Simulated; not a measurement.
## Sr on Pt(100): change of the work function

Aim: the work function of Pt(100) at several coverages of Sr (hollow site), and the dipole that each adsorbate carries.

Method: plane-wave DFT, PBE-D3(BJ), built-in PAW, in the first sound run; inputs show where later runs differ.

Most raw output is cut from this account.

## Step 1: Starting point

The cell holds 4 atoms: 4 Pt. Cell: a = 2.772 Å, b = 2.772 Å, c = 23.880 Å, α = 90.0°, β = 90.0°, γ = 90.0°. Vacuum lies along c.

## Step 2: The clean slab

The bare slab comes first, as the zero from which every change is counted. The two lowest layers are held at bulk places and the upper ones relax. The dipole correction removes the false field that a one-sided slab makes across the periodic vacuum, so each face gets a flat vacuum level of its own.

File input.yaml:

```yaml
crystal:
  lattice:
    - [2.7718585823, 0.0, 0.0]
    - [0.0, 2.7718585823, 0.0]
    - [0.0, 0.0, 23.88]
  atoms:
    - { symbol: Pt, position: [0.5, 0.5, 0.3768844221] }
    - { symbol: Pt, position: [0.0, 0.0, 0.458961474] }
    - { symbol: Pt, position: [0.5, 0.5, 0.541038526] }
    - { symbol: Pt, position: [0.0, 0.0, 0.6231155779] }
kpoints:
  mp_grid: { grid: [11, 11, 1] }
hamiltonian:
  xc: pbe
  dispersion: d3bj
scf:
  occupations: { method: fermi_dirac, width: 0.1 }
  convergence: { dr2_threshold: 1.0e-08 }
efield:
  axis: 3
  dipole_correction: true
  ramp_position: 0.97
  ramp_width: 0.06
relax:
  f_tol: 0.02
  max_steps: 60
  constraints: [{ sites: [0, 1] }]
output:
  write_potential: true
  write_density: true
  volumetric_format: npy
```

Run with:

```console
dft run input.yaml --threads 4 --pin off --max-ram 12288MiB --backend cpu --events-out ev --progress --plain --runs-dir out
```

Elapsed: 10 s, on 4 threads of Arm Neoverse V2, shared host; peak memory 0.51 GiB; 40 s of CPU time.

Step by step:

| step | energy less that of the first step (eV) | largest force component (eV/Å) |
| --- | --- | --- |
| 1 | 0.0000 | 0.1325 |
| 2 | 0.0005 | 0.1615 |
| 3 | -0.0012 | 0.0046 |

Relaxation step 2 was tried and not accepted.

Forces are held to the 8 operations that the run works with; a distortion that breaks them can't arise in this run.

The atoms that moved most (Å):

| atom | dx | dy | dz | length |
| --- | --- | --- | --- | --- |
| Pt4 | 0.000 | 0.000 | -0.017 | 0.017 |

Numbers from this step:

* energy at zero smearing: -50092.5045 eV
* work function, upper face: 5.631 eV
* dipole along the normal: 1.83e-4 e·Å

Running mean over 1.96 Å of the planar mean; the ramp of the sawtooth is left out. Table of electron's electrostatic potential energy less the Fermi level by z:

z (Å), electron's electrostatic potential energy less the Fermi level (eV) and a bar from the least value:
```
      3.0        5.6 ##############################
      3.5        5.6 ##############################
      4.0        5.6 ##############################
      4.5        5.6 ##############################
      5.0        5.6 ##############################
      5.5        5.6 ##############################
      6.0        5.6 ##############################
      6.5        5.5 ##############################
      7.0        4.9 #############################
      7.5        2.6 #########################
      8.0       -3.0 ###############
      8.5       -8.8 ######
      9.0      -11.3 ##
      9.5      -11.8 #
     10.0      -12.0 
     10.5      -12.1 
     11.0      -12.2 
     11.5      -12.3 
     12.0      -12.3 
     12.5      -12.3 
     13.0      -12.3 
     13.5      -12.3 
     14.0      -12.2 
     14.5      -11.9 #
     15.0      -11.0 ##
     15.5       -7.5 ########
     16.0       -1.3 ##################
     16.5        3.5 ##########################
     17.0        5.2 #############################
     17.5        5.5 ##############################
     18.0        5.6 ##############################
     18.5        5.6 ##############################
     19.0        5.6 ##############################
     19.5        5.6 ##############################
     20.0        5.6 ##############################
     20.5        5.6 ##############################
```

The relaxation took 3 steps and lowered the energy by 0.0012 eV; the largest force on the free atoms ends at 0.0046 eV/Å.

The work function of the upper face is 5.63 eV.

## Step 3: Adsorbate added, k-mesh 4×4×1, coverage 0.111 ML

System of this step: Sr/Pt(100). The cell holds 37 atoms: 36 Pt and 1 Sr. Its edges and angles: a = 8.316 Å, b = 8.316 Å, c = 26.733 Å, α = 90.0°, β = 90.0°, γ = 90.0°. Vacuum lies along c.

The clean slab as it ended is repeated in the plane and the adsorbate is set on one face; the cell's size fixes the coverage, and the k-mesh shrinks with it to keep the sampling density about even. Adsorbate and upper layers relax, since the dipole depends on the height.

File input.yaml:

```yaml
crystal:
  lattice:
    - [8.3155757469, 0.0, 0.0]
    - [0.0, 8.3155757469, 0.0]
    - [0.0, 0.0, 26.7327229735]
  atoms:
    - { symbol: Pt, position: [0.1666666667, 0.1666666667, 0.3366660407] }
    - { symbol: Pt, position: [0.0, 0.0, 0.4099844228] }
    - { symbol: Pt, position: [0.1666666667, 0.1666666667, 0.4833447535] }
    - { symbol: Pt, position: [0.0, 0.0, 0.555970988] }
    - { symbol: Pt, position: [0.1666666667, 0.5, 0.3366660407] }
    - { symbol: Pt, position: [0.0, 0.3333333333, 0.4099844228] }
    - { symbol: Pt, position: [0.1666666667, 0.5, 0.4833447535] }
    - { symbol: Pt, position: [0.0, 0.3333333333, 0.555970988] }
[... 25 atom lines left out ...]
    - { symbol: Pt, position: [0.6666666667, 0.6666666667, 0.4099844228] }
    - { symbol: Pt, position: [0.8333333333, 0.8333333333, 0.4833447535] }
    - { symbol: Pt, position: [0.6666666667, 0.6666666667, 0.555970988] }
    - { symbol: Sr, position: [0.1666666667, 0.1666666667, 0.6633339593] }
kpoints:
  mp_grid: { grid: [4, 4, 1] }
hamiltonian:
  xc: pbe
  dispersion: d3bj
scf:
  occupations: { method: fermi_dirac, width: 0.1 }
  convergence: { dr2_threshold: 1.0e-08 }
efield:
  axis: 3
  dipole_correction: true
  ramp_position: 0.97
  ramp_width: 0.06
relax:
  f_tol: 0.02
  max_steps: 60
  constraints:
    - { sites: [0, 1, 4, 5, 8, 9, 12, 13, 16, 17, 20, 21, 24, 25, 28, 29, 32, 33] }
output:
  bader: true
  write_potential: true
  write_density: true
  volumetric_format: npy
```

Wall time 18 min (4 threads); peak memory 9.2 GiB; 72 min of CPU time.

The steps of the relaxation:

| step | energy less that of the first step (eV) | largest force component (eV/Å) |
| --- | --- | --- |
| 1 | 0.0000 | 2.5017 |
| 2 | -0.5610 | 2.1679 |
| 3 | -0.9432 | 1.2789 |
| 4 | -1.0814 | 0.1047 |
| 5 | -1.0916 | 0.0488 |
| 6 | -1.0920 | 0.0033 |

The run keeps the 8 symmetry operations that it works with, so distortions that break them were not tested.

The atoms that moved most (Å):

| atom | dx | dy | dz | length |
| --- | --- | --- | --- | --- |
| Sr37 | 0.000 | 0.000 | -0.623 | 0.623 |
| Pt4 | -0.018 | -0.018 | 0.041 | 0.048 |
| Pt16 | 0.018 | -0.018 | 0.041 | 0.048 |
| Pt8 | -0.018 | 0.018 | 0.041 | 0.048 |
| Pt20 | 0.018 | 0.018 | 0.041 | 0.048 |
| Pt3 | 0.000 | 0.000 | 0.029 | 0.029 |
| Pt28 | 0.000 | -0.004 | 0.023 | 0.023 |
| Pt12 | -0.004 | 0.000 | 0.023 | 0.023 |

The relaxed structure:

```cif
data_structure
_symmetry_space_group_name_H-M 'P 1'
_symmetry_Int_Tables_number 1
_cell_length_a 8.3156
_cell_length_b 8.3156
_cell_length_c 26.7327
_cell_angle_alpha 90.000
_cell_angle_beta 90.000
_cell_angle_gamma 90.000
_cell_volume 1848.54
loop_
_atom_site_label
_atom_site_type_symbol
_atom_site_fract_x
_atom_site_fract_y
_atom_site_fract_z
_atom_site_occupancy
Pt1 Pt 0.16667 0.16667 0.33667 1
Pt2 Pt 0.00000 0.00000 0.40998 1
Pt3 Pt 0.16667 0.16667 0.48444 1
Pt4 Pt 0.99781 0.99781 0.55750 1
Pt5 Pt 0.16667 0.50000 0.33667 1
Pt6 Pt 0.00000 0.33333 0.40998 1
Pt7 Pt 0.16667 0.49995 0.48377 1
Pt8 Pt 0.99781 0.33552 0.55750 1
Pt9 Pt 0.16667 0.83333 0.33667 1
Pt10 Pt 0.00000 0.66667 0.40998 1
Pt11 Pt 0.16667 0.83339 0.48377 1
Pt12 Pt 0.99949 0.66667 0.55683 1
Pt13 Pt 0.50000 0.16667 0.33667 1
Pt14 Pt 0.33333 0.00000 0.40998 1
Pt15 Pt 0.49995 0.16667 0.48377 1
Pt16 Pt 0.33552 0.99781 0.55750 1
Pt17 Pt 0.50000 0.50000 0.33667 1
Pt18 Pt 0.33333 0.33333 0.40998 1
Pt19 Pt 0.50047 0.50047 0.48335 1
Pt20 Pt 0.33552 0.33552 0.55750 1
Pt21 Pt 0.50000 0.83333 0.33667 1
Pt22 Pt 0.33333 0.66667 0.40998 1
Pt23 Pt 0.50047 0.83286 0.48335 1
Pt24 Pt 0.33384 0.66667 0.55683 1
Pt25 Pt 0.83333 0.16667 0.33667 1
Pt26 Pt 0.66667 0.00000 0.40998 1
Pt27 Pt 0.83339 0.16667 0.48377 1
Pt28 Pt 0.66667 0.99949 0.55683 1
Pt29 Pt 0.83333 0.50000 0.33667 1
Pt30 Pt 0.66667 0.33333 0.40998 1
Pt31 Pt 0.83286 0.50047 0.48335 1
Pt32 Pt 0.66667 0.33384 0.55683 1
Pt33 Pt 0.83333 0.83333 0.33667 1
Pt34 Pt 0.66667 0.66667 0.40998 1
Pt35 Pt 0.83286 0.83286 0.48335 1
Pt36 Pt 0.66667 0.66667 0.55679 1
Sr37 Sr 0.16667 0.16667 0.64003 1
```

Numbers from this step:

```yaml
energy_at_zero_smearing: -454380.4536 eV
work_function_upper_face: 2.833 eV
work_function_lower_face: 5.657 eV
dipole_along_the_normal: 1.079 e·Å
step_between_the_vacuum_levels: -2.824 eV
```

Running mean over 1.96 Å of the planar mean; the ramp of the sawtooth is left out. The electron's electrostatic potential energy less the Fermi level by z:

| z (Å) | electron's electrostatic potential energy less the Fermi level (eV) |
| --- | --- |
| 3.5 | 5.66 |
| 4.0 | 5.66 |
| 4.5 | 5.66 |
| 5.0 | 5.65 |
| 5.5 | 5.65 |
| 6.0 | 5.62 |
| 6.5 | 5.49 |
| 7.0 | 4.96 |
| 7.5 | 2.58 |
| 8.0 | -3.03 |
| 8.5 | -8.77 |
| 9.0 | -11.3 |
| 9.5 | -11.8 |
| 10.0 | -12.0 |
| 10.5 | -12.1 |
| 11.0 | -12.2 |
| 11.5 | -12.2 |
| 12.0 | -12.2 |
| 12.5 | -12.2 |
| 13.0 | -12.2 |
| 13.5 | -12.1 |
| 14.0 | -12.0 |
| 14.5 | -11.8 |
| 15.0 | -11.1 |
| 15.5 | -8.15 |
| 16.0 | -2.97 |
| 16.5 | 0.819 |
| 17.0 | 1.66 |
| 17.5 | 1.62 |
| 18.0 | 1.95 |
| 18.5 | 2.53 |
| 19.0 | 2.76 |
| 19.5 | 2.81 |
| 20.0 | 2.83 |
| 20.5 | 2.83 |
| 21.0 | 2.83 |
| 21.5 | 2.83 |
| 22.0 | 2.83 |
| 22.5 | 2.83 |
| 23.0 | 2.83 |
| 23.5 | 2.83 |

The relaxation took 6 steps and lowered the energy by 1.1 eV; the largest force on the free atoms ends at 0.0033 eV/Å.

The covered face has 2.83 eV, -2.80 eV against the clean one; the bare back face has moved by +0.02 eV, a measure of how thin the slab is.

## Step 4: The covered slab, k-mesh 6×6×1, coverage 0.25 ML

System of this step: Sr/Pt(100). The cell holds 17 atoms: 16 Pt and 1 Sr. Cell: a = 5.544 Å, b = 5.544 Å, c = 26.733 Å, α = 90.0°, β = 90.0°, γ = 90.0°. Vacuum lies along c.

Another coverage, to see how the dipoles act on each other as their distance changes.

File input.yaml:

```yaml
crystal:
  lattice:
    - [5.5437171646, 0.0, 0.0]
    - [0.0, 5.5437171646, 0.0]
    - [0.0, 0.0, 26.7327229735]
  atoms:
    - { symbol: Pt, position: [0.25, 0.25, 0.3366660407] }
    - { symbol: Pt, position: [0.0, 0.0, 0.4099844228] }
    - { symbol: Pt, position: [0.25, 0.25, 0.4833447535] }
    - { symbol: Pt, position: [0.0, 0.0, 0.555970988] }
    - { symbol: Pt, position: [0.25, 0.75, 0.3366660407] }
    - { symbol: Pt, position: [0.0, 0.5, 0.4099844228] }
    - { symbol: Pt, position: [0.25, 0.75, 0.4833447535] }
    - { symbol: Pt, position: [0.0, 0.5, 0.555970988] }
    - { symbol: Pt, position: [0.75, 0.25, 0.3366660407] }
    - { symbol: Pt, position: [0.5, 0.0, 0.4099844228] }
    - { symbol: Pt, position: [0.75, 0.25, 0.4833447535] }
    - { symbol: Pt, position: [0.5, 0.0, 0.555970988] }
    - { symbol: Pt, position: [0.75, 0.75, 0.3366660407] }
    - { symbol: Pt, position: [0.5, 0.5, 0.4099844228] }
    - { symbol: Pt, position: [0.75, 0.75, 0.4833447535] }
    - { symbol: Pt, position: [0.5, 0.5, 0.555970988] }
    - { symbol: Sr, position: [0.25, 0.25, 0.6633339593] }
kpoints:
  mp_grid: { grid: [6, 6, 1] }
hamiltonian:
  xc: pbe
  dispersion: d3bj
scf:
  occupations: { method: fermi_dirac, width: 0.1 }
  convergence: { dr2_threshold: 1.0e-08 }
efield:
  axis: 3
  dipole_correction: true
  ramp_position: 0.97
  ramp_width: 0.06
relax:
  f_tol: 0.02
  max_steps: 60
  constraints: [{ sites: [0, 1, 4, 5, 8, 9, 12, 13] }]
output:
  bader: true
  dos: { projected: true, e_range: [-8, 4] }
  write_potential: true
  write_density: true
  volumetric_format: npy
  elf: true
```

Elapsed: 4.8 min, on 4 threads; peak memory 3.7 GiB; 19 min of CPU time.

Relaxation path:

| step | energy less that of the first step (eV) | largest force component (eV/Å) |
| --- | --- | --- |
| 1 | 0.0000 | 2.1374 |
| 2 | -0.5044 | 1.8953 |
| 3 | -0.8498 | 1.2020 |
| 4 | -0.9924 | 0.1044 |
| 5 | -1.0048 | 0.0930 |
| 6 | -1.0056 | 0.0095 |

Forces are held to the 8 operations that the run works with; a distortion that breaks them can't arise in this run.

The atoms that moved most (Å):

| atom | dx | dy | dz | length |
| --- | --- | --- | --- | --- |
| Sr17 | 0.000 | 0.000 | -0.639 | 0.639 |
| Pt4 | -0.022 | -0.022 | 0.057 | 0.064 |
| Pt12 | 0.022 | -0.022 | 0.057 | 0.064 |
| Pt8 | -0.022 | 0.022 | 0.057 | 0.064 |
| Pt16 | 0.022 | 0.022 | 0.057 | 0.064 |
| Pt3 | 0.000 | 0.000 | 0.037 | 0.037 |
| Pt15 | 0.000 | 0.000 | -0.021 | 0.021 |
| Pt11 | 0.000 | 0.000 | 0.017 | 0.017 |

The relaxed structure:

```xyz
17
Lattice="5.5437 0.0000 0.0000 0.0000 5.5437 0.0000 0.0000 0.0000 26.7327" Properties=species:S:1:pos:R:3
Pt    1.3859    1.3859    9.0000
Pt    0.0000    0.0000   10.9600
Pt    1.3859    1.3859   12.9586
Pt   -0.0216   -0.0216   14.9194
Pt    1.3859    4.1578    9.0000
Pt    0.0000    2.7719   10.9600
Pt    1.3859    4.1578   12.9386
Pt   -0.0216    2.7934   14.9194
Pt    4.1578    1.3859    9.0000
Pt    2.7719    0.0000   10.9600
Pt    4.1578    1.3859   12.9386
Pt    2.7934   -0.0216   14.9194
Pt    4.1578    4.1578    9.0000
Pt    2.7719    2.7719   10.9600
Pt    4.1578    4.1578   12.9006
Pt    2.7934    2.7934   14.9194
Sr    1.3859    1.3859   17.0935
```

This step gave:

| Quantity | Value |
| --- | --- |
| energy at zero smearing | -203917.5029 eV |
| work function, upper face | 1.762 eV |
| work function, lower face | 5.650 eV |
| dipole along the normal | 0.6604 e·Å |
| step between the vacuum levels | -3.889 eV |

The density of states has structure finer than the step of the table below, so its rows give means over 0.5 eV, whole bins alone (the curve runs from -8 to 1.98 eV). Peaks (eV: height): -4.66: 45.9, -3.49: 41.4, -3.40: 62.9, -3.34: 44.2, -3.19: 46.9, -2.14: 64.8, 0.06: 44.2.

The density of states by energy, zero at the Fermi level; means over each step:

| energy (eV) | density of states (states/eV a cell) |
| --- | --- |
| -7.5 | 2.98 |
| -7.0 | 4.91 |
| -6.5 | 10.1 |
| -6.0 | 18.9 |
| -5.5 | 21.8 |
| -5.0 | 16.6 |
| -4.5 | 20.0 |
| -4.0 | 23.0 |
| -3.5 | 29.9 |
| -3.0 | 26.8 |
| -2.5 | 21.4 |
| -2.0 | 30.0 |
| -1.5 | 27.5 |
| -1.0 | 27.6 |
| -0.5 | 27.3 |
| 0.0 | 26.2 |
| 0.5 | 11.5 |
| 1.0 | 7.11 |
| 1.5 | 6.37 |

Projected DOS per atom over height of the atomic layer and energy from the Fermi level. Layers: Pt4 Pt4 Pt4 Pt4 Sr from below.

Values in states/eV, 22 rows by 5 columns, each cell a mean:
```
0.26 0.29 0.30 0.24 0.22
0.24 0.17 0.21 0.21 0.33
0.42 0.30 0.31 0.39 0.74
0.75 0.74 0.74 0.62 0.50
1.71 1.81 1.75 1.28 0.37
2.06 1.58 1.31 1.54 0.25
2.25 1.31 1.25 1.92 0.18
2.06 1.04 1.52 2.16 0.31
1.72 1.17 1.18 1.76 0.26
2.56 1.12 1.34 2.68 0.14
1.41 0.69 0.69 1.73 0.14
2.02 2.32 2.20 2.07 0.07
1.18 1.32 1.42 1.43 0.04
1.23 1.61 1.54 1.39 0.02
1.05 1.14 1.10 1.15 0.01
0.88 1.29 1.21 0.99 0.02
0.98 1.76 1.66 0.98 0.04
0.65 1.74 1.75 0.71 0.04
0.28 1.01 1.02 0.34 0.02
0.24 0.68 0.66 0.27 0.02
0.11 0.29 0.29 0.12 0.01
0.05 0.16 0.16 0.05 0.01
```
Columns: height of the atomic layer (Å) from 9 to 17.1 (not evenly spaced); rows upwards: energy from the Fermi level (eV) from -7.96 to 1.95.

ELF in the ca plane at fractional y = 0.250, with atoms of Pt and Sr within 0.2 Å of it. It is the smooth field of the valence electrons, not physical close to the nuclei.

Values, 8 rows by 16 columns, each cell a mean:
```
0.32 0.32 0.24 0.24 0.30 0.32 0.24 0.28 0.19 0.04 0.04 0.09 0.07 0.02 0.01 0.00
0.54 0.60 0.23 0.18 0.54 0.59 0.22 0.15 0.13 0.08 0.06 0.05 0.03 0.01 0.00 0.00
0.48 0.54 0.22 0.19 0.47 0.53 0.22 0.18 0.15 0.07 0.05 0.06 0.04 0.01 0.00 0.00
0.30 0.27 0.24 0.25 0.26 0.28 0.24 0.31 0.18 0.05 0.04 0.10 0.09 0.03 0.01 0.00
0.32 0.32 0.24 0.24 0.29 0.32 0.24 0.28 0.32 0.66 0.20 0.11 0.18 0.07 0.01 0.00
0.54 0.60 0.23 0.18 0.53 0.59 0.22 0.14 0.59 0.55 0.43 0.09 0.22 0.10 0.02 0.00
0.48 0.54 0.22 0.19 0.47 0.53 0.22 0.17 0.56 0.69 0.39 0.10 0.21 0.09 0.02 0.00
0.30 0.27 0.24 0.25 0.26 0.28 0.24 0.31 0.22 0.44 0.12 0.11 0.16 0.06 0.01 0.00
```
Columns run along c (16.0 Å, from fractional 0.30 to 0.90 of the cell), rows up along a (5.5 Å). Atoms in or near the plane, at fractional coordinates: Pt at (0.34, 0.25), Pt at (0.48, 0.25), Pt at (0.34, 0.75), Pt at (0.48, 0.75), Sr at (0.64, 0.25).

Electrostatic potential energy in the ca plane at fractional y = 0.250, with atoms of Pt and Sr within 0.2 Å of it. With pseudopotentials it is smooth inside the atoms' cores, unlike the true potential.

Ten even steps from '0' (-73 eV) to '9' (9 eV), each cell a mean:
```
99889999999998899999999999999999999999999999
96446899999864469999999999999999999999999999
73002799999720037999999999999999999999999999
72001699999610027999999999999999999999999999
73002799999730037999999999999999999999999999
97446899999864479999999999999999999999999999
99889999999998899999999999999999999999999999
99999999999999999999999998999999999999999999
98768999999987789999999876789999999999999999
85224899999842248999998620278999999999999999
72001699999620027999998300058999999999999999
72001699999720027999998300058999999999999999
85224899999842248999998621378999999999999999
98778999999987789999999877789999999999999999
99999999999999999999999998999999999999999999
```
Columns run along c (16.0 Å, from fractional 0.30 to 0.90 of the cell; values clipped at the 3rd and 97th percentile), rows up along a (5.5 Å). Atoms in or near the plane, at fractional coordinates: Pt at (0.34, 0.25), Pt at (0.48, 0.25), Pt at (0.34, 0.75), Pt at (0.48, 0.75), Sr at (0.64, 0.25).

Valence density in the ca plane at fractional y = 0.250, with atoms of Pt and Sr within 0.2 Å of it. It is the smooth field of the valence electrons, not physical close to the nuclei.

Ten steps, logarithmic in the rise over the least value, from '0' (0 e/Å³) to '9' (11 e/Å³), each cell a mean:
```
23343222322234432222221100000000000000000000
35775322222357753222211000000000000000000000
47998532222589974221110000000000000000000000
58998632123589985211110000000000000000000000
47998532222589974221110000000000000000000000
35675322222357753222211000000000000000000000
23333222322234332222221100000000000000000000
12332222322223322223221111100000000000000000
24554322222345543222222344421000000000000000
46887422222478874222222566642000000000000000
58998532122589985221113666653100000000000000
58998532122589985221113666653100000000000000
46887422222468864222222466642000000000000000
24554322222345543222222344421000000000000000
12332222322223322223221111100000000000000000
```
Columns run along c (16.0 Å, from fractional 0.30 to 0.90 of the cell), rows up along a (5.5 Å). Atoms in or near the plane, at fractional coordinates: Pt at (0.34, 0.25), Pt at (0.48, 0.25), Pt at (0.34, 0.75), Pt at (0.48, 0.75), Sr at (0.64, 0.25).

The relaxation took 6 steps and lowered the energy by 1.0 eV; the largest force on the free atoms ends at 0.0095 eV/Å.

By hand: a sheet of dipoles makes a step −p/(ε₀A) in the electron's potential. With e/ε₀ = 180.95 V·Å, p = 0.6604 e·Å and A = 30.73 Å², that is −180.95 × (0.6604) / 30.73 = -3.889 eV, and the two vacuum levels of the run differ by -3.889 eV.

The covered face has 1.76 eV, -3.87 eV against the clean one; the bare back face has moved by +0.02 eV, a measure of how thin the slab is.

## Step 5: Adsorbate added, k-mesh 6×6×1, coverage 0.5 ML

System of this step: Sr/Pt(100). The cell holds 18 atoms: 16 Pt and 2 Sr. Cell: a = 5.544 Å, b = 5.544 Å, c = 26.733 Å, α = 90.0°, β = 90.0°, γ = 90.0°. Vacuum lies along c.

input.yaml, as its differences from that of step 4:

```diff
@@ -23,2 +23,3 @@
     - { symbol: Sr, position: [0.25, 0.25, 0.6633339593] }
+    - { symbol: Sr, position: [0.75, 0.75, 0.6633339593] }
 kpoints:
@@ -46,2 +47 @@
   volumetric_format: npy
-  elf: true
```

Wall time 5.5 min (4 threads); peak memory 3.8 GiB; 22 min of CPU time.

Step by step:

| step | energy less that of the first step (eV) | largest force component (eV/Å) |
| --- | --- | --- |
| 1 | 0.0000 | 1.5930 |
| 2 | -0.8609 | 1.2992 |
| 3 | -1.3021 | 0.5794 |
| 4 | -1.3737 | 0.2640 |
| 5 | -1.3849 | 0.0400 |
| 6 | -1.3850 | 0.0286 |
| 7 | -1.3851 | 0.0003 |

The run keeps the 16 symmetry operations that it works with, so distortions that break them were not tested.

The atoms that moved most (Å):

| atom | dx | dy | dz | length |
| --- | --- | --- | --- | --- |
| Sr18 | 0.000 | 0.000 | -0.542 | 0.542 |
| Sr17 | 0.000 | 0.000 | -0.542 | 0.542 |
| Pt4 | 0.000 | 0.000 | 0.090 | 0.090 |
| Pt8 | 0.000 | 0.000 | 0.090 | 0.090 |
| Pt16 | 0.000 | 0.000 | 0.090 | 0.090 |
| Pt12 | 0.000 | 0.000 | 0.090 | 0.090 |
| Pt7 | 0.000 | 0.000 | 0.029 | 0.029 |
| Pt11 | 0.000 | 0.000 | 0.029 | 0.029 |

The relaxation took 7 steps and lowered the energy by 1.4 eV; the largest force on the free atoms ends at 3.3e-4 eV/Å.

The covered face has 2.74 eV, -2.89 eV against the clean one; the bare back face has moved by +0.01 eV, a measure of how thin the slab is.

(Continued in part 2 of 2.)

[Logs are printed without paths, hosts, clocks, repeated set-up lines and the standing remarks that a program may print on its own settings, such as how far it seeks lower states.]

[Hosts, paths, dates, database ids (printed as entryN), source tags and the programs' standing remarks are cut or masked in the printed files.]

[Maps of the electrostatic potential energy from the program leave out the sawtooth potential of an applied field or a dipole correction, so their vacuum need not be flat; planar profiles and work functions include it.]

[The density of states shown here was stored with 400 of the rows of the run's finer table, so its peaks can read low, often by over a quarter, or be missed, and its means over a window can be off by a tenth or more.]
